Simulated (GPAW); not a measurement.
Records of electronic-structure calculations.

```xyz
7
Lattice="3.213 0.000 0.000 -1.606 2.782 0.000 0.000 0.000 22.720" Properties=species:S:1:pos:R:3 subject="Ta2N(OH)2 MXene monolayer: simulated STM images" method="GPAW, PAW setups; slab in vacuum (and 1 further level or step)" program="GPAW 26.7.0" settings_of_one_run="mode pw, cutoff 500 eV, PBE, k mesh (12, 12), fermi-dirac smearing, smearing width 0.05 eV, nbands 160, dipole on, probe 5.8 Å, height 3 Å, vac 8 Å, STM (-2, -1, 1.5) V" cost="3 runs, 18 min in all on 1 thread of INTEL XEON PLATINUM 8581C at 2.30GHz (Emerald Rapids), shared host (the runs of this entry)" notes="The cell holds an odd number of electrons, so without spin polarisation it must come out metallic and without a moment, whatever its true state. The layer’s cell and atoms come from the relaxation; spin-orbit coupling and temperature are left out." work_function_upper_and_lower_face="2.856 and 2.841 eV" dipole_along_the_normal="-8.0e-4 e Å" corrugation_at_minus_2_v="0.0423 Å" corrugation_at_minus_1_v="0.0419 Å" corrugation_at_1p5_v="0.0647 Å"
H     0.000    1.855    8.000
O     0.000    1.855    8.987
Ta    1.606    0.927   10.300
N     0.000    0.000   11.360
Ta    0.000    1.855   12.421
O     1.606    0.927   13.733
H     1.606    0.927   14.720
```

[Logs are printed without paths, hosts, clocks, repeated set-up lines and the standing remarks that a program may print on its own settings, such as how far it seeks lower states.]

[Hosts, paths, dates, database ids (printed as entryN), source tags and the programs' standing remarks are cut or masked in the printed files.]
